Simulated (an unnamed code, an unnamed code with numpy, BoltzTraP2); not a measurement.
# Strain and the band edges of NaLuSe2 (invented, CuAu-ordered zincblende type), part 2 of 2

Wanted: volume and shear deformation potentials of NaLuSe2 (invented, CuAu-ordered zincblende type), with elastic constants from the same runs. The cell was relaxed beforehand at this level; its volume lies 16.8 % under that of the starting entry.

unnamed code; DFT PBEsol, scalar-relativistic, plane waves, PAW.

So far. Step 5 (Strained cell: uniform, -0.5 %): The pressure is 0.47 GPa.

**8. Strained cell: along z, +0.5 %**

A stretch along z gives the potentials and stresses for that axis.

The cell differs from the one that the last finished run ended in (a 4.293 → 4.315 Å, c 6.851 → 6.885 Å).

input.yaml reads:

```yaml
crystal:
  lattice:
    - [4.3145705579, 0.0, 0.0]
    - [0.0, 4.3145705579, 0.0]
    - [0.0, 0.0, 6.8848012734]
  atoms:
    - { symbol: Na, position: [0.0, 0.0, 0.0] }
    - { symbol: Lu, position: [0.5, 0.5, 0.5] }
    - { symbol: Se, position: [0.0, 0.5, 0.2749639394] }
    - { symbol: Se, position: [0.5, 0.0, 0.7250360606] }
kpoints:
  mp_grid: { grid: [4, 4, 4] }
hamiltonian:
  xc: pbesol
scf:
  occupations: { method: gaussian, width: 0.01 }
  n_extra_bands: 8
output:
  forces: true
  stress: true
  eigenvalues: true
  eigenstates: { kpoints: [[0.0, 0.0, 0.0], [0.5, 0.5, 0.0], [0.0, 0.0, 0.5]] }
  write_potential: true
  volumetric_format: npy
relax:
  adjacent_minimum: "off"
  f_tol: 0.002
  max_steps: 30
```

Started as:

```bash
> dft run input.yaml --threads 2 --pin off --max-ram 5120MiB --backend cpu --events-out ev --progress --plain --runs-dir out
```

Numbers of over 12 decimals in the logs are rounded to 6 here.

What it wrote:

```text
[...]
Crystal: 4 atoms, lattice volume = 128.164 Å³
Basis set: ecut = 420 eV, 2519 PW (Γ), exchange–correlation on 60×60×96 points (8 copies of the dense FFT grid, shifted against one another)
Bands: 41, of which v1, the nominal top of the filled ones, is band 33 counted from 1 (32 counted from 0)
Symmetry: 8 space group operations
[...]
k-point 17: bands = [... 29 lower, 3.1907, 3.6196, 3.7963, 3.7963, 7.4258, 7.4258, 9.0712, 9.1137, ... 4 higher]
--- Relaxed structure (3 steps of the walk, 3 accepted, 0 SCFs on fresh bases) ---
  F+E_penalty+E_count = -26941.19179629 eV   max|allowed force component| = 1.053e-4 eV/Å
  atoms:
    - { symbol: Na, position: [0, 0.0, 0.0] }
    - { symbol: Lu, position: [0.5, 0.5, 0.5] }
    - { symbol: Se, position: [0, 0.5, 0.275580] }
    - { symbol: Se, position: [0.5, 0.0, 0.724420] }
[key lines of the parts left out:]
SCF converged after 6 iterations
Free energy (F): -26941.191796 eV
Fermi energy:    5.803496 eV
P = ⅓ Tr σ = -0.1314 GPa (-1.314 kbar)
```

It took 25 s on 2 threads of Arm Neoverse V1, shared host; peak memory 0.42 GiB.

From the run's Fermi level; bands 1 to 33 are filled. Levels at the listed points:

```tsv
k1	k2	k3	band 31 (eV)	band 32 (eV)	band 33 (eV)	band 34 (eV)	band 35 (eV)	band 36 (eV)
0	0	0	-2.394	-1.361	-1.361	1.311	2.303	2.342
0.5	0.5	0	-1.971	-1.971	-1.821	1.434	1.434	2.725
0	0	0.5	-2.457	-1.312	-1.312	1.87	2.765	3.197
```

**9. Strained cell: along z, -0.5 %**

The same strain reversed: the difference of the two runs gives the linear term.

The cell differs from the one that the last finished run ended in (c 6.885 → 6.816 Å).

input.yaml, as its differences from that of step 8:

```diff
@@ -4,3 +4,3 @@
     - [0.0, 4.3145705579, 0.0]
-    - [0.0, 0.0, 6.8848012734]
+    - [0.0, 0.0, 6.816295788]
   atoms:
```

What it wrote:

```text
[...]
Crystal: 4 atoms, lattice volume = 126.889 Å³
Basis set: ecut = 420 eV, 2495 PW (Γ), exchange–correlation on 60×60×96 points (8 copies of the dense FFT grid, shifted against one another)
Bands: 41, of which v1, the nominal top of the filled ones, is band 33 counted from 1 (32 counted from 0)
Symmetry: 8 space group operations
[...]
k-point 17: bands = [... 29 lower, 3.2651, 3.6913, 3.8853, 3.8853, 7.5170, 7.5170, 9.1589, 9.1921, ... 4 higher]
--- Relaxed structure (4 steps of the walk, 4 accepted, 0 SCFs on fresh bases) ---
  F+E_penalty+E_count = -26941.19184859 eV   max|allowed force component| = 1.052e-4 eV/Å
  atoms:
    - { symbol: Na, position: [0, 0.0, 0] }
    - { symbol: Lu, position: [0.5, 0.5, 0.5] }
    - { symbol: Se, position: [0, 0.5, 0.274386] }
    - { symbol: Se, position: [0.5, 0.0, 0.725614] }
[key lines of the parts left out:]
SCF converged after 3 iterations
Free energy (F): -26941.191849 eV
Fermi energy:    5.896851 eV
P = ⅓ Tr σ = 0.1614 GPa (1.614 kbar)
```

Run time: 26 s. Hardware: 2 threads; peak memory 0.42 GiB; 51 s of CPU time.

From the run's Fermi level; bands 1 to 33 are filled. Levels at the listed points:

```tsv
k1	k2	k3	band 31 (eV)	band 32 (eV)	band 33 (eV)	band 34 (eV)	band 35 (eV)	band 36 (eV)
0	0	0	-2.39	-1.384	-1.384	1.33	2.321	2.329
0.5	0.5	0	-1.971	-1.971	-1.823	1.419	1.419	2.742
0	0	0.5	-2.476	-1.33	-1.33	1.868	2.805	3.189
```

**10. Deformation potentials**

Levels of different cells share no zero. Differences between bands need none; single edges are taken against the potential at the nuclei and a deep semicore band.

This step: DFT PBEsol, scalar-relativistic, plane waves, PAW (unnamed code with numpy post-processing).

This step gave:

```
modulus for uniform scaling (Voigt)     : 29.1 GPa
conduction volume potential             : -0.575 eV, from the deepest semicore band
valence volume potential                : 1.853 eV, from the deepest semicore band
longitudinal constants                  : 44.7, 44.7, 38.9 GPa, along x, y and z of the run's Cartesian frame, ions relaxed
effective acoustic potentials           : 0.69, 3.34 eV, electrons and holes, as the scattering model takes them: the volume part, with a shear part where a uniaxial potential or b and d were obtained; below cubic symmetry the r.m.s. over the strain directions that were run, each counted once
bulk modulus                            : 29.1 GPa
volume deformation potential of the gap : -2.428 eV, dE_gap/dlnV
pressure coefficient of the gap         : 82.5 meV/GPa
```

Central differences at +-0.005; hydro per unit volume strain; mean over a degenerate set; potential at the nuclei: smooth potential under a Gaussian of 0.2 Å, mean over atoms; neither reference gives absolute potentials. Deformation, by row:

```tsv
strain	band	point	kx (Å⁻¹)	ky (Å⁻¹)	kz (Å⁻¹)	dE/d(strain), from the electrostatic potential at the nuclei (eV)	the same from the deepest semicore band (eV)	lowest branch less the mean (eV)	highest branch less the mean (eV)
hydro	conduction	Γ	0	0	0	-1.396	-0.575	-	-
hydro	conduction	M	-0.728	-0.728	0	1.494	2.315	0	0
hydro	valence	Z	0	0	-0.459	1.032	1.853	0	0
xx	conduction	Γ	0	0	0	-1.665	-0.446	-	-
xx	conduction	M	-0.728	-0.728	0	0.988	2.206	-0.727	0.727
xx	valence	Z	0	0	-0.459	0.103	1.321	-3.514	3.514
zz	conduction	Γ	0	0	0	-0.852	-0.864	-	-
zz	conduction	M	-0.728	-0.728	0	2.5	2.488	0	0
zz	valence	Z	0	0	-0.459	2.886	2.874	0	0
```

One per cent more volume, by uniform scaling, moves the gap of 2.64 eV by -24 meV.

**11. Results**

| Item | Value |
| --- | --- |
| modulus for uniform scaling (Voigt) | 29.1 GPa |
| conduction volume potential | -0.575 eV, from the deepest semicore band |
| valence volume potential | 1.853 eV, from the deepest semicore band |
| longitudinal constants | 44.7, 44.7, 38.9 GPa, along x, y and z of the run's Cartesian frame, ions relaxed |
| effective acoustic potentials | 0.69, 3.34 eV, electrons and holes, as the scattering model takes them: the volume part, with a shear part where a uniaxial potential or b and d were obtained; below cubic symmetry the r.m.s. over the strain directions that were run, each counted once |
| bulk modulus | 29.1 GPa |
| volume deformation potential of the gap | -2.428 eV, dE_gap/dlnV |
| pressure coefficient of the gap | 82.5 meV/GPa |

What this shows: The gap changes by -2.43 eV per unit of uniform volume strain, and by 82 meV per GPa of hydrostatic pressure. Uniform shrinking of the cell opens the gap. Differences between bands need no reference. Shifts of a single edge depend on the reference, and neither one used here is absolute. The order of the valleys is fragile: by their volume potentials in PBEsol the M valley drops below the Γ valley at a volume change of about -3.7 %. Spin–orbit coupling is left out, which can shift and split bands of the heavier elements. The structure was built on a prototype and is not known to exist; its stability against other structures was not tested.

[Launcher and loader lines and one remark on files are left out of these logs.]

[Logs are printed without paths, hosts, clocks, repeated set-up lines and the standing remarks that a program may print on its own settings, such as how far it seeks lower states.]

[Hosts, paths, dates, database ids (printed as entryN), source tags and the programs' standing remarks are cut or masked in the printed files.]
